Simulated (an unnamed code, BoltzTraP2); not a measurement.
## SrCaTe2 (invented, CuAu-ordered zincblende type): deformation potentials from strained cells

Aim: how do the band edges of SrCaTe2 (invented, CuAu-ordered zincblende type) move and split under small strains? The cell was relaxed beforehand at this level; its volume lies 9.9 % under that of the starting entry.

Main program and level: unnamed code; DFT PBE, scalar-relativistic, plane waves, PAW.

**1. The starting structure**

The structure is tetragonal, space group P-4m2 (No. 115). Conventional cell: a = 5.154 Å, b = 5.154 Å, c = 7.276 Å, α = 90.00°, β = 90.00°, γ = 90.00°. Ca has 4 Te at 3.09 Å nearest. Nearest to Sr lie 4 Te at 3.23 Å. Nearest to Te lie 2 Ca at 3.09 Å and 2 Sr at 3.23 Å. Farther neighbours and most contacts between anions are not listed.

Structure file:

```cif
data_structure
_symmetry_space_group_name_H-M 'P 1'
_symmetry_Int_Tables_number 1
_cell_length_a 5.1539
_cell_length_b 5.1539
_cell_length_c 7.2761
_cell_angle_alpha 90.000
_cell_angle_beta 90.000
_cell_angle_gamma 90.000
_cell_volume 193.27
loop_
_atom_site_label
_atom_site_type_symbol
_atom_site_fract_x
_atom_site_fract_y
_atom_site_fract_z
_atom_site_occupancy
Ca1 Ca 0.00000 0.00000 0.00000 1
Sr2 Sr 0.50000 0.50000 0.50000 1
Te3 Te 0.00000 0.50000 0.23338 1
Te4 Te 0.50000 0.00000 0.76662 1
```

**2. Tighter thresholds**

The runs that follow take small differences, which need a base closer to rest than an ordinary relaxation gives.

File input.yaml:

```yaml
crystal:
  lattice:
    - [5.1538828865, 0.0, 0.0]
    - [0.0, 5.1538828865, 0.0]
    - [0.0, 0.0, 7.2760965481]
  atoms:
    - { symbol: Ca, position: [0.0, 0.0, 0.0] }
    - { symbol: Sr, position: [0.5, 0.5, 0.5] }
    - { symbol: Te, position: [0.0, 0.5, 0.2333782353] }
    - { symbol: Te, position: [0.5, 0.0, 0.7666217647] }
kpoints:
  mp_grid: { grid: [6, 6, 4] }
hamiltonian:
  xc: pbe
scf:
  occupations: { method: fixed }
output:
  forces: true
  stress: true
  eigenvalues: true
relax:
  adjacent_minimum: "off"
  f_tol: 0.001
  max_steps: 60
  cell: { stress_tol: 0.01 }
```

Launch:

```console
> dft run input.yaml --threads 2 --pin off --max-ram 5120MiB --backend cpu --events-out ev --progress --plain --runs-dir out
```

Numbers of over 12 decimals in the logs are rounded to 6 here.

What it wrote:

```text
Engine: dft, x86_64-unknown-linux-gnu
Pseudopotentials: kind: paw
Pseudopotential: Ca, paw, valence charge 10, recommended cutoff 420 eV (normal), Ca.paw
Pseudopotential: Sr, paw, valence charge 10, recommended cutoff 420 eV (normal), Sr.paw
Pseudopotential: Te, paw, valence charge 16, recommended cutoff 420 eV (normal), Te.paw
Functional definition: PBE
  parameter kappa = 0.804
[...]
F+E_penalty+E_count = -19326.75824613 eV   max|allowed force component| = 5.304e-4 eV/Å   (the final SCF, on the basis selected at the relaxed cell)
  cell:  # Å, volume = 193.2041 Å³
    - [5.153817, 0.0, 0]
    - [0.0, 5.153817, 0.0]
    - [0, 0.0, 7.273749]
  atoms:
    - { symbol: Ca, position: [0, 0.0, 0.0] }
    - { symbol: Sr, position: [0.5, 0.5, 0.5] }
    - { symbol: Te, position: [0, 0.5, 0.233416] }
    - { symbol: Te, position: [0.5, 0.0, 0.766584] }
[key lines of the parts left out:]
SCF converged after 8 iterations
Free energy (F): -19326.758246 eV
Fermi energy:    3.019479 eV
P = ⅓ Tr σ = 0.0002 GPa (0.002 kbar)
```

Run time: 27 s. Hardware: 2 threads of Intel Xeon Platinum 8488C (Sapphire Rapids), shared host; peak memory 0.55 GiB; 53 s of CPU time.

Little changed from the start: no atom moved by 0.005 Å and no cell edge by 0.1 %.

This step gave:

```yaml
free_energy: -19326.7582 eV
pressure: 1.99e-4 GPa
energy_per_atom: -4831.6896 eV
volume_per_atom: 48.30 Å³
vbm_k: -0.5, -0.5, 0
cbm_k: 0, 0, 0
gap_on_the_ground_state_mesh: 2.761 eV
direct_gap_on_the_ground_state_mesh: 2.885 eV
```

**3. Effective masses**

Central differences along 13 directions give the curvature at each extremum. Two step lengths are used, which the caption names.

File input.yaml:

```yaml
crystal:
  lattice:
    - [5.1538173136, 0.0, 0.0]
    - [0.0, 5.1538173136, 0.0]
    - [0.0, 0.0, 7.2737488473]
  atoms:
    - { symbol: Ca, position: [0.0, 0.0, 0.0] }
    - { symbol: Sr, position: [0.5, 0.5, 0.5] }
    - { symbol: Te, position: [0.0, 0.5, 0.2334156203] }
    - { symbol: Te, position: [0.5, 0.0, 0.7665843797] }
kpoints:
  mp_grid: { grid: [6, 6, 4] }
hamiltonian:
  xc: pbe
scf:
  occupations: { method: gaussian, width: 0.01 }
  n_extra_bands: 10
output:
  eigenvalues: true
  eigenstates:
    kpoints:
      - [0.0, 0.0, 0.0]
      - [0.006562044, 0.0, 0.0]
      - [0.0, 0.006562044, 0.0]
      - [0.0, 0.0, 0.009261225]
      - [0.004640066, 0.004640066, 0.0]
      - [0.004640066, -0.004640066, 0.0]
      - [0.004640066, 0.0, 0.006548675]
      - [0.004640066, 0.0, -0.006548675]
      [... 204 more points cut here ...]
checkpoint:
  read: start.run
  write: ck
  compress: false
  write_wavefunctions: false
  write_every: 100000
```

What it wrote:

```text
Warning: checkpoint.read: basis.xc_grid differs: saved 2, current 1 (points along each axis for each point of the dense box; where the key is left out runs that use forces, runs that use the stress, dielectric runs by a finite field, finite-displacement phonons, runs of phonons.displacement_patterns under a GGA or a meta-GGA, phonons by method: dfpt, dielectric runs by the response, runs on support functions, runs on [...]
[...]
--- Band table (eV; the first three rows and the last of 30) ---
  k-point 0: bands = [... 22 lower, 2.7509, 2.8182, 2.8949, 2.8949, 5.7801, 6.0148, 7.0722, 7.5112, ... 6 higher]
  k-point 1: bands = [... 22 lower, 2.7238, 2.7238, 2.9167, 2.9167, 6.1502, 6.3459, 7.2965, 7.4412, ... 6 higher]
  k-point 2: bands = [... 22 lower, 2.7019, 2.7019, 2.9332, 2.9332, 6.5300, 6.7115, 7.4103, 7.6299, ... 6 higher]
  k-point 29: bands = [... 22 lower, 2.3399, 2.3407, 2.7947, 2.7947, 6.2383, 6.2383, 7.0540, 7.4996, ... 6 higher]
[key lines of the parts left out:]
SCF converged after 3 iterations
Free energy (F): -19326.758313 eV
Fermi energy:    4.399803 eV
```

Wall time 47 s (2 threads); peak memory 0.94 GiB; 94 s of CPU time.

Numbers from this step:

```
free energy                     : -19326.7583 eV
gap                             : 2.761 eV
least direct gap at the extrema : 2.885 eV
```

Principal masses from central differences at 0.008 and 0.03 1/Å; none where several bands meet, where no mass tensor could be fitted or where the gap at the point is too small for a parabola. Band extrema:

```csv
band,point,k1,k2,k3,valleys in the zone,degeneracy,E - E_VBM (eV),direct gap there (eV),m1 (m_e),m2 (m_e),m3 (m_e),DOS mass of one valley (m_e),conductivity mass (m_e),non-parabolicity (1/eV)
conduction,Γ,0,0,0,1,1,2.761,2.885,0.295,0.295,0.303,0.298,0.298,-
conduction,M,-0.5,-0.5,0,1,2,3.018,3.018,-,-,-,-,-,-
valence,M,-0.5,-0.5,0,1,1,0,3.018,0.722,8.96,8.96,3.87,1.86,-
valence,X,0,-0.5,0,2,1,-0.061,4.013,8.89,13.5,42.4,17.2,14.3,-
```

The refined gap is 2.761 eV, within a few meV of the value on the ground-state mesh. Spin–orbit coupling is left out, and with these heavy atoms it can move the edges and change the masses.

**4. Strained cell: uniform, +0.5 %**

Uniform scaling of the cell gives the volume potentials and the stiffness against it.

The cell differs from the one that the last finished run ended in (a 5.154 → 5.180 Å, b 5.154 → 5.180 Å, c 7.274 → 7.310 Å).

File input.yaml:

```yaml
crystal:
  lattice:
    - [5.1795864002, 0.0, 0.0]
    - [0.0, 5.1795864002, 0.0]
    - [0.0, 0.0, 7.3101175915]
  atoms:
    - { symbol: Ca, position: [0.0, 0.0, 0.0] }
    - { symbol: Sr, position: [0.5, 0.5, 0.5] }
    - { symbol: Te, position: [0.0, 0.5, 0.2334156203] }
    - { symbol: Te, position: [0.5, 0.0, 0.7665843797] }
kpoints:
  mp_grid: { grid: [4, 4, 4] }
hamiltonian:
  xc: pbe
scf:
  occupations: { method: gaussian, width: 0.01 }
  n_extra_bands: 8
output:
  forces: true
  stress: true
  eigenvalues: true
  eigenstates: { kpoints: [[0.0, 0.0, 0.0], [0.5, 0.5, 0.0], [0.5, 0.5, 0.0]] }
  write_potential: true
  volumetric_format: npy
relax:
  adjacent_minimum: "off"
  f_tol: 0.002
  max_steps: 30
```

What it wrote:

```text
[...]
k-point 17: bands = [... 22 lower, 2.2407, 2.2507, 2.6894, 2.6894, 6.1322, 6.1322, 6.9306, 7.3627, ... 4 higher]
--- Relaxed structure (2 steps of the walk, 2 accepted, 0 SCFs on fresh bases) ---
  F+E_penalty+E_count = -19326.75431544 eV   max|allowed force component| = 1.449e-3 eV/Å
  atoms:
    - { symbol: Ca, position: [0, 0.0, 0.0] }
    - { symbol: Sr, position: [0.5, 0.5, 0.5] }
    - { symbol: Te, position: [0, 0.5, 0.233579] }
    - { symbol: Te, position: [0.5, 0.0, 0.766421] }
[key lines of the parts left out:]
SCF converged after 4 iterations
Free energy (F): -19326.754315 eV
Fermi energy:    4.272583 eV
P = ⅓ Tr σ = -0.3345 GPa (-3.345 kbar)
```

Elapsed: 10 s, on 2 threads; peak memory 0.52 GiB; 20 s of CPU time.

No atom moved by 0.005 Å in the relaxation.

A gap read on the k-mesh alone can miss the band edges.

From the run's Fermi level; bands 1 to 26 are filled. Levels at the listed points:

```csv
k1,k2,k3,band 24 (eV),band 25 (eV),band 26 (eV),band 27 (eV),band 28 (eV),band 29 (eV)
0,0,0,-1.553,-1.481,-1.481,1.364,1.641,2.668
0.5,0.5,0,-1.54,-1.54,-1.364,1.663,1.663,2.448
0.5,0.5,0,-1.54,-1.54,-1.364,1.663,1.663,2.448
```

The pressure is -0.33 GPa.

**5. Strained cell: uniform, -0.5 %**

The same strain reversed: the difference of the two runs gives the linear term.

The cell differs from the one that the last finished run ended in (a 5.180 → 5.128 Å, b 5.180 → 5.128 Å, c 7.310 → 7.237 Å).

input.yaml: that of step 4 with these lines changed.

```diff
@@ -2,5 +2,5 @@
   lattice:
-    - [5.1795864002, 0.0, 0.0]
-    - [0.0, 5.1795864002, 0.0]
-    - [0.0, 0.0, 7.3101175915]
+    - [5.128048227, 0.0, 0.0]
+    - [0.0, 5.128048227, 0.0]
+    - [0.0, 0.0, 7.2373801031]
   atoms:
```

What it wrote:

```text
[...]
Crystal: 4 atoms, lattice volume = 190.321 Å³
Basis set: ecut = 420 eV, 3705 PW (Γ), exchange–correlation on 72×72×100 points (8 copies of the dense FFT grid, shifted against one another)
Bands: 34, of which v1, the nominal top of the filled ones, is band 26 counted from 1 (25 counted from 0)
Symmetry: 8 space group operations
[...]
--- Relaxed structure (3 steps of the walk, 3 accepted, 0 SCFs on fresh bases) ---
  F+E_penalty+E_count = -19326.75419166 eV   max|allowed force component| = 5.212e-6 eV/Å
  atoms:
    - { symbol: Ca, position: [0, 0.0, 0.0] }
    - { symbol: Sr, position: [0.500000, 0.500000, 0.500000] }
    - { symbol: Te, position: [0, 0.500000, 0.233263] }
    - { symbol: Te, position: [0.500000, 0.0, 0.766737] }
[key lines of the parts left out:]
SCF converged after 3 iterations
Free energy (F): -19326.754192 eV
Fermi energy:    4.530499 eV
P = ⅓ Tr σ = 0.3590 GPa (3.590 kbar)
```

Run time: 13 s. Hardware: 2 threads; peak memory 0.52 GiB; 26 s of CPU time.

No atom moved by 0.005 Å in the relaxation.

From the run's Fermi level; bands 1 to 26 are filled. Levels at the listed points:

```csv
k1,k2,k3,band 24 (eV),band 25 (eV),band 26 (eV),band 27 (eV),band 28 (eV),band 29 (eV)
0,0,0,-1.611,-1.529,-1.529,1.397,1.588,2.676
0.5,0.5,0,-1.583,-1.583,-1.397,1.613,1.613,2.437
0.5,0.5,0,-1.583,-1.583,-1.397,1.613,1.613,2.437
```

The pressure is 0.36 GPa.

**6. Strained cell: along x, +0.5 %**

A stretch along x gives the potentials and stresses for that axis.

The cell differs from the one that the last finished run ended in (a 5.128 → 5.180 Å, b 5.128 → 5.154 Å, c 7.237 → 7.274 Å).

input.yaml: that of step 5 with these lines changed.

```diff
@@ -2,5 +2,5 @@
   lattice:
-    - [5.128048227, 0.0, 0.0]
-    - [0.0, 5.128048227, 0.0]
-    - [0.0, 0.0, 7.2373801031]
+    - [5.1795864002, 0.0, 0.0]
+    - [0.0, 5.1538173136, 0.0]
+    - [0.0, 0.0, 7.2737488473]
   atoms:
```

What it wrote:

```text
[...]
Crystal: 4 atoms, lattice volume = 194.170 Å³
Basis set: ecut = 420 eV, 3793 PW (Γ), exchange–correlation on 72×72×100 points (8 copies of the dense FFT grid, shifted against one another)
Bands: 34, of which v1, the nominal top of the filled ones, is band 26 counted from 1 (25 counted from 0)
Symmetry: 4 space group operations
[...]
k-point 26: bands = [... 22 lower, 2.3077, 2.3101, 2.7602, 2.7618, 6.2052, 6.2056, 7.0104, 7.4535, ... 4 higher]
--- Relaxed structure (3 steps of the walk, 3 accepted, 0 SCFs on fresh bases) ---
  F+E_penalty+E_count = -19326.75697554 eV   max|allowed force component| = 1.433e-3 eV/Å
  atoms:
    - { symbol: Ca, position: [0, 0, -0.000505414] }
    - { symbol: Sr, position: [0.500000, 0.5, 0.499455] }
    - { symbol: Te, position: [0, 0.5, 0.233898] }
    - { symbol: Te, position: [0.500000, 0, 0.767152] }
[key lines of the parts left out:]
SCF converged after 2 iterations
Free energy (F): -19326.756976 eV
Fermi energy:    4.358235 eV
P = ⅓ Tr σ = -0.1141 GPa (-1.141 kbar)
```

Wall time 20 s (2 threads); peak memory 0.55 GiB; 39 s of CPU time.

Hardly anything moved in the relaxation; the energy changed by under 0.2 meV an atom.

From the run's Fermi level; bands 1 to 26 are filled. Levels at the listed points:

```csv
k1,k2,k3,band 24 (eV),band 25 (eV),band 26 (eV),band 27 (eV),band 28 (eV),band 29 (eV)
0,0,0,-1.571,-1.51,-1.489,1.374,1.625,2.67
0.5,0.5,0,-1.553,-1.553,-1.374,1.643,1.646,2.443
0.5,0.5,0,-1.553,-1.553,-1.374,1.643,1.646,2.443
```

**7. Strained cell: along x, -0.5 %**

The opposite sign, so that central differences cancel the even orders.

The cell differs from the one that the last finished run ended in (a 5.180 → 5.128 Å).

input.yaml: that of step 6 with these lines changed.

```diff
@@ -2,3 +2,3 @@
   lattice:
-    - [5.1795864002, 0.0, 0.0]
+    - [5.128048227, 0.0, 0.0]
     - [0.0, 5.1538173136, 0.0]
```

What it wrote:

```text
[...]
Crystal: 4 atoms, lattice volume = 192.238 Å³
Basis set: ecut = 420 eV, 3761 PW (Γ), exchange–correlation on 72×72×100 points (8 copies of the dense FFT grid, shifted against one another)
Bands: 34, of which v1, the nominal top of the filled ones, is band 26 counted from 1 (25 counted from 0)
Symmetry: 4 space group operations
[...]
k-point 26: bands = [... 22 lower, 2.3717, 2.3741, 2.8288, 2.8303, 6.2719, 6.2724, 7.0978, 7.5469, ... 4 higher]
--- Relaxed structure (3 steps of the walk, 3 accepted, 0 SCFs on fresh bases) ---
  F+E_penalty+E_count = -19326.75689410 eV   max|allowed force component| = 1.530e-3 eV/Å
  atoms:
    - { symbol: Ca, position: [0, 0, 0.000531556] }
    - { symbol: Sr, position: [0.5, 0.500000, 0.500568] }
    - { symbol: Te, position: [0, 0.500000, 0.232861] }
    - { symbol: Te, position: [0.5, 0, 0.766040] }
[key lines of the parts left out:]
SCF converged after 2 iterations
Free energy (F): -19326.756894 eV
Fermi energy:    4.442530 eV
P = ⅓ Tr σ = 0.1177 GPa (1.177 kbar)
```

Wall time 20 s (2 threads); peak memory 0.55 GiB; 38 s of CPU time.

No atom moved by 0.005 Å in the relaxation.

From the run's Fermi level; bands 1 to 26 are filled. Levels at the listed points:

```csv
k1,k2,k3,band 24 (eV),band 25 (eV),band 26 (eV),band 27 (eV),band 28 (eV),band 29 (eV)
0,0,0,-1.592,-1.52,-1.498,1.387,1.605,2.675
0.5,0.5,0,-1.571,-1.57,-1.387,1.63,1.633,2.442
0.5,0.5,0,-1.571,-1.57,-1.387,1.63,1.633,2.442
```

(Part 1 of 2 ends here.)

[Launcher and loader lines and one remark on files are left out of these logs.]

[Logs are printed without paths, hosts, clocks, repeated set-up lines and the standing remarks that a program may print on its own settings, such as how far it seeks lower states.]

[Hosts, paths, dates, database ids (printed as entryN), source tags and the programs' standing remarks are cut or masked in the printed files.]
